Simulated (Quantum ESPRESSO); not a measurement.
# 2H-MoS2, 1 layer: k-mesh convergence, part 2 of 3

Wanted: the cheapest sound input for 2H-MoS2, 1 layer, from a series that sets result against time.

Quantum ESPRESSO 7.5; plane-wave DFT, PBE, PseudoDojo norm-conserving pseudopotentials.

So far. Step 2 (Ground state: 23×23×1 points): The run needed 32 iterations to bring the estimated error under 1e-07 Ry; the largest force on any atom, held or free, is 1.14 eV/Å. Step 2 (Ground state: 23×23×1 points): Inside the slab this potential holds the local part of the pseudopotentials, which can be repulsive at the nuclei; only its value in the vacuum has a meaning of its own.

**3. Self-consistent run: 17×17×1 points**

Contents of c1.in:

```
&control
  prefix = 'c1'
  outdir = './out'
  pseudo_dir = './pseudo'
  calculation = 'scf'
  tprnfor = .true.
/
&system
  ibrav = 0
  nat = 3
  ntyp = 2
  ecutwfc = 72
  ecutrho = 288
  occupations = 'smearing'
  smearing = 'fd'
  degauss = 0.004
  assume_isolated = 'esm'
  esm_bc = 'bc1'
/
&electrons
  conv_thr = 1e-07
  mixing_beta = 0.4
  electron_maxstep = 120
  mixing_mode = 'local-TF'
/
ATOMIC_SPECIES
  S   32.0600  S.dojo-sr-pbe-0.4.1-standard.upf
  Mo  95.9500  Mo.dojo-sr-pbe-0.4.1-standard.upf
CELL_PARAMETERS angstrom
  3.18000000000000 0.00000000000000 0.00000000000000
  -1.59000000000000 2.75396078403451 0.00000000000000
  0.00000000000000 0.00000000000000 20.26259773799958
ATOMIC_POSITIONS crystal
  S   0.333333333333 0.666666666667 -0.080507884038
  Mo  0.000000000000 0.000000000000 0.000000000000
  S   0.333333333333 0.666666666667 0.080507884038
K_POINTS automatic
  17 17 1 0 0 0
```

The run is started by

```
$ OMP_NUM_THREADS=1 mpirun -n 4 pw.x -nk 4 -in c1.in > c1.out
```

Log:

```text
[banner, memory and clock lines left out]
Program PWSCF v.7.5 starts
[...]
Message from routine setup:
[...]
number of electrons       =        26.00
     number of Kohn-Sham states=           17
     kinetic-energy cutoff     =      72.0000  Ry
     charge density cutoff     =     288.0000  Ry
[...]
number of k points=    33  Fermi-Dirac smearing, width (Ry)=  0.0040
[...]
Dense  grid:    98847 G-vectors     FFT dimensions: (  36,  36, 216)
[...]
negative rho (up, down):  4.874E-05 0.000E+00
     Starting wfcs are   18 randomized atomic wfcs
[...]
negative rho (up, down):  9.347E-05 0.000E+00
[...]
estimated scf accuracy    <       0.59039259 Ry
[...]
negative rho (up, down):  6.711E-04 0.000E+00
[...]
estimated scf accuracy    <       0.14501926 Ry
[...]
negative rho (up, down):  7.249E-04 0.000E+00
[...]
estimated scf accuracy    <       0.07699889 Ry
[...]
negative rho (up, down):  1.565E-04 0.000E+00
[...]
estimated scf accuracy    <       0.08347211 Ry
[...]
negative rho (up, down):  3.319E-06 0.000E+00
[...]
estimated scf accuracy    <       0.06533365 Ry
[...]
estimated scf accuracy    <       0.02986111 Ry
[...]
estimated scf accuracy    <       0.01787057 Ry
[...]
negative rho (up, down):  4.840E-07 0.000E+00
[...]
estimated scf accuracy    <       0.00869645 Ry
[...]
negative rho (up, down):  1.534E-06 0.000E+00
[...]
estimated scf accuracy    <       0.00169856 Ry
[...]
negative rho (up, down):  1.095E-07 0.000E+00
[...]
estimated scf accuracy    <       0.00091144 Ry
[...]
negative rho (up, down):  2.222E-08 0.000E+00
[...]
estimated scf accuracy    <       0.00082401 Ry
[...]
negative rho (up, down):  7.690E-08 0.000E+00
[...]
estimated scf accuracy    <       0.00134044 Ry
[...]
negative rho (up, down):  1.886E-07 0.000E+00
[...]
estimated scf accuracy    <       0.00051594 Ry
[...]
negative rho (up, down):  6.769E-05 0.000E+00
[...]
estimated scf accuracy    <       0.00209073 Ry
[...]
negative rho (up, down):  1.691E-05 0.000E+00
[...]
estimated scf accuracy    <       0.00058047 Ry
[...]
negative rho (up, down):  2.010E-05 0.000E+00
[...]
estimated scf accuracy    <       0.00015629 Ry
[...]
negative rho (up, down):  3.894E-06 0.000E+00
[...]
estimated scf accuracy    <       0.00002927 Ry
[...]
negative rho (up, down):  3.251E-07 0.000E+00
[...]
estimated scf accuracy    <       0.00003934 Ry
[...]
negative rho (up, down):  2.664E-08 0.000E+00
[...]
estimated scf accuracy    <       0.00026228 Ry
[...]
negative rho (up, down):  8.212E-08 0.000E+00
[...]
estimated scf accuracy    <       0.00065018 Ry
[...]
negative rho (up, down):  4.906E-08 0.000E+00
[...]
estimated scf accuracy    <       0.00091001 Ry
[...]
negative rho (up, down):  8.169E-08 0.000E+00
[...]
estimated scf accuracy    <       0.00085873 Ry
[...]
negative rho (up, down):  1.424E-08 0.000E+00
[...]
estimated scf accuracy    <       0.00088121 Ry
[...]
negative rho (up, down):  6.555E-08 0.000E+00
[...]
estimated scf accuracy    <       0.00084858 Ry
[...]
negative rho (up, down):  3.831E-05 0.000E+00
[...]
estimated scf accuracy    <       0.00084444 Ry
[...]
negative rho (up, down):  3.653E-04 0.000E+00
[...]
estimated scf accuracy    <       0.00013107 Ry
[...]
negative rho (up, down):  1.665E-06 0.000E+00
[...]
estimated scf accuracy    <       0.00033134 Ry
[...]
negative rho (up, down):  2.181E-06 0.000E+00
[...]
estimated scf accuracy    <       0.00009412 Ry
[...]
negative rho (up, down):  1.943E-05 0.000E+00
[...]
estimated scf accuracy    <       0.00015531 Ry
[...]
negative rho (up, down):  1.097E-05 0.000E+00
[...]
estimated scf accuracy    <       0.00003047 Ry
[...]
estimated scf accuracy    <       0.00001225 Ry
[...]
negative rho (up, down):  1.017E-05 0.000E+00
[...]
estimated scf accuracy    <       0.00000748 Ry
[...]
negative rho (up, down):  4.253E-06 0.000E+00
[...]
estimated scf accuracy    <       0.00000073 Ry
[...]
estimated scf accuracy    <       0.00000240 Ry
[...]
negative rho (up, down):  2.278E-07 0.000E+00
[...]
estimated scf accuracy    <       0.00000082 Ry
[...]
the Fermi energy is    -5.0403 ev
!    total energy              =    -184.89393947 Ry
     estimated scf accuracy    <       0.00000002 Ry
     smearing contrib. (-TS)   =      -0.00000000 Ry
     internal energy E=F+TS    =    -184.89393947 Ry
[...]
one-electron contribution =     683.25379701 Ry
     hartree contribution      =    -345.95093691 Ry
     xc contribution           =     -33.24357903 Ry
     ewald contribution        =    -488.95322054 Ry
     convergence has been achieved in  36 iterations
[...]
Total force =     0.061896     Total SCF correction =     0.000388
[...]
```

Run time: 3.1 min. Hardware: 4 MPI ranks of Arm Neoverse V1, shared host; peak memory 0.58 GiB.

Numbers from this step:

| Property | Result |
| --- | --- |
| Fermi energy | -5.040 eV |
| valence top, on the run's zero | -5.874 eV |
| conduction bottom, on the run's zero | -4.161 eV |
| gap by band count | 1.713 eV |
| vacuum line at the lower end of the cell, over the valence top | 5.874 eV |
| vacuum line at the upper end of the cell, over the valence top | 5.874 eV |

The program's own clock; routines nest. Time by routine:

```tsv
routine	wall time (s)	calls
PWSCF	184.3	1
electrons	182	1
c_bands	130.5	36
cegterg	115.8	324
h_psi	102.3	1716
fftw	96.54	37114
vloc_psi	90.33	1716
mix_rho	29.44	36
ffts	18.92	4147
sum_band	17.65	36
add_vuspsi	6	1716
calbec	5.92	1752
h_psi:calbec	5.72	1716
v_of_rho	3.8	37
```

Counted from each run's own zero (the valence top), the vacuum level differs from the first run's by +17 meV.

**4. Self-consistent run: 12×12×1 points**

c2.in is the input of step 3 with these lines changed:

```diff
@@ -1,3 +1,3 @@
 &control
-  prefix = 'c1'
+  prefix = 'c2'
   outdir = './out'
@@ -37,2 +37,2 @@
 K_POINTS automatic
-  17 17 1 0 0 0
+  12 12 1 0 0 0
```

The run is started by

```
$ OMP_NUM_THREADS=1 mpirun -n 4 pw.x -nk 4 -in c2.in > c2.out
```

Log:

```text
[banner, memory and clock lines left out]
Program PWSCF v.7.5 starts
[...]
Message from routine setup:
[...]
number of electrons       =        26.00
     number of Kohn-Sham states=           17
     kinetic-energy cutoff     =      72.0000  Ry
     charge density cutoff     =     288.0000  Ry
[...]
number of k points=    19  Fermi-Dirac smearing, width (Ry)=  0.0040
[...]
Dense  grid:    98847 G-vectors     FFT dimensions: (  36,  36, 216)
[...]
negative rho (up, down):  4.874E-05 0.000E+00
     Starting wfcs are   18 randomized atomic wfcs
[...]
negative rho (up, down):  1.015E-04 0.000E+00
[...]
estimated scf accuracy    <       0.59126007 Ry
[...]
negative rho (up, down):  6.533E-04 0.000E+00
[...]
estimated scf accuracy    <       0.14557980 Ry
[...]
negative rho (up, down):  7.465E-04 0.000E+00
[...]
estimated scf accuracy    <       0.07781612 Ry
[...]
negative rho (up, down):  4.143E-07 0.000E+00
[...]
estimated scf accuracy    <       0.08424391 Ry
[...]
negative rho (up, down):  5.883E-07 0.000E+00
[...]
estimated scf accuracy    <       0.06415748 Ry
[...]
estimated scf accuracy    <       0.02583733 Ry
[...]
estimated scf accuracy    <       0.01824165 Ry
[...]
negative rho (up, down):  1.087E-08 0.000E+00
[...]
estimated scf accuracy    <       0.00699024 Ry
[...]
negative rho (up, down):  1.032E-08 0.000E+00
[...]
estimated scf accuracy    <       0.00229880 Ry
[...]
negative rho (up, down):  1.157E-08 0.000E+00
[...]
estimated scf accuracy    <       0.00111701 Ry
[...]
negative rho (up, down):  2.041E-08 0.000E+00
[...]
estimated scf accuracy    <       0.00107639 Ry
[...]
negative rho (up, down):  6.071E-08 0.000E+00
[...]
estimated scf accuracy    <       0.00219910 Ry
[...]
negative rho (up, down):  3.087E-04 0.000E+00
[...]
estimated scf accuracy    <       0.01183636 Ry
[...]
negative rho (up, down):  4.060E-04 0.000E+00
[...]
estimated scf accuracy    <       0.03655234 Ry
[...]
negative rho (up, down):  6.081E-04 0.000E+00
[...]
estimated scf accuracy    <       0.03618457 Ry
[...]
negative rho (up, down):  4.142E-04 0.000E+00
[...]
estimated scf accuracy    <       0.03365030 Ry
[...]
negative rho (up, down):  1.451E-04 0.000E+00
[...]
estimated scf accuracy    <       0.01996730 Ry
[...]
negative rho (up, down):  2.454E-08 0.000E+00
[...]
estimated scf accuracy    <       0.01917716 Ry
[...]
estimated scf accuracy    <       0.00033798 Ry
[...]
negative rho (up, down):  4.046E-04 0.000E+00
[...]
estimated scf accuracy    <       0.00065464 Ry
[...]
negative rho (up, down):  4.452E-04 0.000E+00
[...]
estimated scf accuracy    <       0.00037175 Ry
[...]
negative rho (up, down):  1.290E-05 0.000E+00
[...]
estimated scf accuracy    <       0.00018460 Ry
[...]
negative rho (up, down):  1.410E-05 0.000E+00
[...]
estimated scf accuracy    <       0.00008811 Ry
[...]
negative rho (up, down):  1.224E-05 0.000E+00
[...]
estimated scf accuracy    <       0.00003997 Ry
[...]
negative rho (up, down):  2.575E-06 0.000E+00
[...]
estimated scf accuracy    <       0.00001072 Ry
[...]
negative rho (up, down):  1.073E-05 0.000E+00
[...]
estimated scf accuracy    <       0.00000306 Ry
[...]
negative rho (up, down):  4.650E-06 0.000E+00
[...]
estimated scf accuracy    <       0.00000312 Ry
[...]
negative rho (up, down):  6.127E-07 0.000E+00
[...]
estimated scf accuracy    <       0.00000197 Ry
[...]
negative rho (up, down):  7.576E-06 0.000E+00
[...]
estimated scf accuracy    <       0.00000051 Ry
[...]
negative rho (up, down):  4.023E-06 0.000E+00
[...]
estimated scf accuracy    <       0.00000019 Ry
[...]
the Fermi energy is    -5.0331 ev
!    total energy              =    -184.89393878 Ry
     estimated scf accuracy    <       0.00000006 Ry
     smearing contrib. (-TS)   =      -0.00000000 Ry
     internal energy E=F+TS    =    -184.89393878 Ry
[...]
one-electron contribution =     683.25469082 Ry
     hartree contribution      =    -345.95195798 Ry
     xc contribution           =     -33.24345108 Ry
     ewald contribution        =    -488.95322054 Ry
     convergence has been achieved in  31 iterations
[...]
Total force =     0.062315     Total SCF correction =     0.000014
[...]
```

Run time: 100 s. Hardware: 4 MPI ranks; peak memory 0.57 GiB.

Read from the output:

* Fermi energy: -5.033 eV
* valence top, on the run's zero: -5.838 eV
* gap by band count: 1.677 eV
* vacuum line at the lower end of the cell, over the valence top: 5.838 eV
* vacuum line at the upper end of the cell, over the valence top: 5.838 eV

The program's own clock; routines nest. Time by routine:

```tsv
routine	wall time (s)	calls
PWSCF	99.17	1
electrons	97.52	1
c_bands	60.82	31
cegterg	54.21	155
h_psi	48.15	726
fftw	45.91	17539
vloc_psi	42.57	726
mix_rho	23.97	31
ffts	15.32	3365
sum_band	8.96	31
v_of_rho	3.3	32
calbec	2.79	746
add_vuspsi	2.77	726
h_psi:calbec	2.68	726
```

Counted from each run's own zero (the valence top), the vacuum level differs from the first run's by -20 meV.

**5. Ground state: 9×9×1 points**

c3.in is the input of step 4 with these lines changed:

```diff
@@ -1,3 +1,3 @@
 &control
-  prefix = 'c2'
+  prefix = 'c3'
   outdir = './out'
@@ -37,2 +37,2 @@
 K_POINTS automatic
-  12 12 1 0 0 0
+  9 9 1 0 0 0
```

The run is started by

```
$ OMP_NUM_THREADS=1 mpirun -n 4 pw.x -nk 4 -in c3.in > c3.out
```

Log:

```text
[banner, memory and clock lines left out]
Program PWSCF v.7.5 starts
[...]
Message from routine setup:
[...]
number of electrons       =        26.00
     number of Kohn-Sham states=           17
     kinetic-energy cutoff     =      72.0000  Ry
     charge density cutoff     =     288.0000  Ry
[...]
number of k points=    12  Fermi-Dirac smearing, width (Ry)=  0.0040
[...]
Dense  grid:    98847 G-vectors     FFT dimensions: (  36,  36, 216)
[...]
negative rho (up, down):  4.874E-05 0.000E+00
     Starting wfcs are   18 randomized atomic wfcs
[...]
negative rho (up, down):  6.690E-05 0.000E+00
[...]
estimated scf accuracy    <       0.59175218 Ry
[...]
negative rho (up, down):  4.920E-04 0.000E+00
[...]
estimated scf accuracy    <       0.14497188 Ry
[...]
negative rho (up, down):  6.170E-04 0.000E+00
[...]
estimated scf accuracy    <       0.07780589 Ry
[...]
negative rho (up, down):  5.197E-04 0.000E+00
[...]
estimated scf accuracy    <       0.08399461 Ry
[...]
negative rho (up, down):  1.320E-03 0.000E+00
[...]
estimated scf accuracy    <       0.06495192 Ry
[...]
negative rho (up, down):  6.160E-04 0.000E+00
[...]
estimated scf accuracy    <       0.02866399 Ry
[...]
estimated scf accuracy    <       0.02217753 Ry
[...]
negative rho (up, down):  7.043E-08 0.000E+00
[...]
estimated scf accuracy    <       0.01126497 Ry
[...]
negative rho (up, down):  6.033E-07 0.000E+00
[...]
estimated scf accuracy    <       0.00321850 Ry
[...]
negative rho (up, down):  5.052E-08 0.000E+00
[...]
estimated scf accuracy    <       0.00257574 Ry
[...]
estimated scf accuracy    <       0.00047193 Ry
[...]
negative rho (up, down):  9.323E-07 0.000E+00
[...]
estimated scf accuracy    <       0.00016998 Ry
[...]
negative rho (up, down):  9.429E-05 0.000E+00
[...]
estimated scf accuracy    <       0.00077699 Ry
[...]
negative rho (up, down):  1.141E-06 0.000E+00
[...]
estimated scf accuracy    <       0.00007141 Ry
[...]
negative rho (up, down):  5.100E-05 0.000E+00
[...]
estimated scf accuracy    <       0.00003761 Ry
[...]
negative rho (up, down):  1.514E-05 0.000E+00
[...]
estimated scf accuracy    <       0.00000403 Ry
[...]
estimated scf accuracy    <       0.00000201 Ry
[...]
estimated scf accuracy    <       0.00000088 Ry
[...]
negative rho (up, down):  2.028E-07 0.000E+00
[...]
estimated scf accuracy    <       0.00000027 Ry
[...]
the Fermi energy is    -5.0253 ev
!    total energy              =    -184.89393584 Ry
     estimated scf accuracy    <       0.00000009 Ry
     smearing contrib. (-TS)   =      -0.00000000 Ry
     internal energy E=F+TS    =    -184.89393584 Ry
[...]
one-electron contribution =     683.25138753 Ry
     hartree contribution      =    -345.94864719 Ry
     xc contribution           =     -33.24345564 Ry
     ewald contribution        =    -488.95322054 Ry
     convergence has been achieved in  20 iterations
[...]
Total force =     0.062253     Total SCF correction =     0.000466
[...]
```

The job ended after 50 s (4 MPI ranks; peak memory 0.52 GiB).

Read from the output:

| Item | Value |
| --- | --- |
| Fermi energy | -5.025 eV |
| valence top, on the run's zero | -5.843 eV |
| conduction bottom, on the run's zero | -4.106 eV |
| gap by band count | 1.736 eV |
| vacuum line at the lower end of the cell, over the valence top | 5.843 eV |
| vacuum line at the upper end of the cell, over the valence top | 5.843 eV |

The program's own clock; routines nest. Time by routine:

```tsv
routine	wall time (s)	calls
PWSCF	49.51	1
electrons	48.2	1
c_bands	26.44	20
cegterg	23.13	60
h_psi	20.42	336
fftw	19.03	7394
vloc_psi	17.99	336
mix_rho	15.63	20
ffts	9.98	2181
sum_band	3.65	20
v_of_rho	2.21	21
calbec	1.23	348
add_vuspsi	1.21	336
h_psi:calbec	1.16	336
```

Counted from each run's own zero (the valence top), the vacuum level differs from the first run's by -15 meV.

**6. SCF with pw.x: 6×6×1 points**

c4.in is the input of step 5 with these lines changed:

```diff
@@ -1,3 +1,3 @@
 &control
-  prefix = 'c3'
+  prefix = 'c4'
   outdir = './out'
@@ -37,2 +37,2 @@
 K_POINTS automatic
-  9 9 1 0 0 0
+  6 6 1 0 0 0
```

The run is started by

```
$ OMP_NUM_THREADS=1 mpirun -n 4 pw.x -nk 2 -in c4.in > c4.out
```

Log:

```text
[banner, memory and clock lines left out]
Program PWSCF v.7.5 starts
[...]
Message from routine setup:
[...]
number of electrons       =        26.00
     number of Kohn-Sham states=           17
     kinetic-energy cutoff     =      72.0000  Ry
     charge density cutoff     =     288.0000  Ry
[...]
number of k points=     7  Fermi-Dirac smearing, width (Ry)=  0.0040
[...]
Dense  grid:    98847 G-vectors     FFT dimensions: (  36,  36, 216)
[...]
negative rho (up, down):  4.874E-05 0.000E+00
     Starting wfcs are   18 randomized atomic wfcs
[...]
negative rho (up, down):  9.547E-05 0.000E+00
[...]
estimated scf accuracy    <       0.59378137 Ry
[...]
negative rho (up, down):  6.007E-04 0.000E+00
[...]
estimated scf accuracy    <       0.14434656 Ry
[...]
negative rho (up, down):  7.492E-04 0.000E+00
[...]
estimated scf accuracy    <       0.07750953 Ry
[...]
negative rho (up, down):  2.197E-07 0.000E+00
[...]
estimated scf accuracy    <       0.08427466 Ry
[...]
negative rho (up, down):  6.257E-07 0.000E+00
[...]
estimated scf accuracy    <       0.06327948 Ry
[...]
estimated scf accuracy    <       0.02523774 Ry
[...]
estimated scf accuracy    <       0.01858195 Ry
[...]
negative rho (up, down):  1.449E-08 0.000E+00
[...]
estimated scf accuracy    <       0.00661364 Ry
[...]
estimated scf accuracy    <       0.00148483 Ry
[...]
estimated scf accuracy    <       0.00115444 Ry
[...]
negative rho (up, down):  1.680E-06 0.000E+00
[...]
estimated scf accuracy    <       0.00132180 Ry
[...]
negative rho (up, down):  4.934E-04 0.000E+00
[...]
estimated scf accuracy    <       0.00111276 Ry
[...]
negative rho (up, down):  3.735E-04 0.000E+00
[...]
estimated scf accuracy    <       0.00115026 Ry
[...]
negative rho (up, down):  2.670E-08 0.000E+00
[...]
estimated scf accuracy    <       0.00064242 Ry
[...]
negative rho (up, down):  1.389E-08 0.000E+00
[...]
estimated scf accuracy    <       0.00159438 Ry
[...]
negative rho (up, down):  1.201E-08 0.000E+00
[...]
estimated scf accuracy    <       0.00100606 Ry
[...]
negative rho (up, down):  1.041E-08 0.000E+00
[...]
estimated scf accuracy    <       0.00089182 Ry
[...]
negative rho (up, down):  1.800E-07 0.000E+00
[...]
estimated scf accuracy    <       0.00001362 Ry
[...]
negative rho (up, down):  1.542E-06 0.000E+00
[...]
estimated scf accuracy    <       0.00002081 Ry
[...]
negative rho (up, down):  2.368E-06 0.000E+00
[...]
estimated scf accuracy    <       0.00000127 Ry
[...]
negative rho (up, down):  2.313E-06 0.000E+00
[...]
estimated scf accuracy    <       0.00003421 Ry
[...]
estimated scf accuracy    <       0.00000219 Ry
[...]
estimated scf accuracy    <       0.00000018 Ry
[...]
estimated scf accuracy    <       0.00000016 Ry
[...]
the Fermi energy is    -5.0318 ev
!    total energy              =    -184.89386799 Ry
     estimated scf accuracy    <       0.00000002 Ry
     smearing contrib. (-TS)   =      -0.00000001 Ry
     internal energy E=F+TS    =    -184.89386798 Ry
[...]
one-electron contribution =     683.25115705 Ry
     hartree contribution      =    -345.94807311 Ry
     xc contribution           =     -33.24373138 Ry
     ewald contribution        =    -488.95322054 Ry
     convergence has been achieved in  25 iterations
[...]
Total force =     0.062411     Total SCF correction =     0.000290
[...]
```

Run time: 38 s. Hardware: 4 MPI ranks; peak memory 0.37 GiB.

Numbers from this step:

| Item | Value |
| --- | --- |
| free energy | -2515.6092 eV |
| Fermi energy | -5.032 eV |
| valence top, on the run's zero | -5.839 eV |
| conduction bottom, on the run's zero | -4.163 eV |
| gap by band count | 1.676 eV |
| vacuum line at the lower end of the cell, over the valence top | 5.839 eV |
| vacuum line at the upper end of the cell, over the valence top | 5.839 eV |

The program's own clock; routines nest. Time by routine:

```tsv
routine	wall time (s)	calls
PWSCF	37.49	1
electrons	36.66	1
c_bands	23.11	25
cegterg	21.54	100
h_psi	19.02	572
fftw	17.96	12626
vloc_psi	16.89	572
mix_rho	8.92	25
ffts	5.49	2695
sum_band	3.09	25
v_of_rho	1.29	26
calbec	1.07	588
add_vuspsi	1.05	572
h_psi:calbec	1.02	572
```

Counted from each run's own zero (the valence top), the vacuum level differs from the first run's by -19 meV.

[end of part 2 of 3]

[Logs are printed without paths, hosts, clocks, repeated set-up lines and the standing remarks that a program may print on its own settings, such as how far it seeks lower states.]

[Hosts, paths, dates, database ids (printed as entryN), source tags and the programs' standing remarks are cut or masked in the printed files.]

[Maps of the electrostatic potential energy from the unnamed code leave out the sawtooth potential of an applied field or a dipole correction, so their vacuum need not be flat; planar profiles and work functions include it.]
